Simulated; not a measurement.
Rows from a G0W0 calculation on TeWSe (2H monolayer (Janus)) (G0W0 on PBEsol, plane waves, PAW; PAW set soft_1; 9×9×1 mesh, 269 empty bands, screening to 54 eV, PAW set soft_1 files), in eV. Spin-orbit coupling is left out.

```tsv
row	Σx	Σc	Vxc	Z
A	-18.71	1.19	-17.56	0.73
B	-12.74	-3.65	-17.10	0.74
C	-15.28	-3.41	-19.46	0.73
D	-12.92	-3.25	-16.84	0.74
E	-17.73	0.40	-17.41	0.73
F	-14.22	-3.80	-18.76	0.72
```

Question: Which rows are filled states and which are empty ones, and how can one tell?

Filled: A and E. Empty: B, C, D and F. The sign of Σc tells: for a filled state bare exchange, which holds its interaction with itself, lies below Vxc (Σx − Vxc is -0.3 eV or lower here) and screening gives part back as a positive Σc. For an empty state Σx lies above Vxc (+3.9 eV or more) and the Coulomb hole leaves Σc negative.

Measured cost: 6.3 min on 4 threads of Arm Neoverse V1, shared host (G0W0, PBEsol, TeWSe, 3 atoms, k-mesh 9×9×1, cutoff 420 eV, 269 empty bands, screening cutoff 54 eV, contour deformation).

[Paths, hosts, dates, memory and timing lines, banners, echoed tables and standing remarks are left out of the program output.]

[Logs are printed without paths, hosts, clocks, repeated set-up lines and the standing remarks that a program may print on its own settings, such as how far it seeks lower states.]

[Runs of the session that timed out or met a known fault of the program may be left out.]

[Cells called generated may have been cut or substituted from an entry of the Crystallography Open Database or the Materials Project.]

[Hosts, paths, dates, database ids (printed as entryN), source tags and the programs' standing remarks are cut or masked in the printed files.]
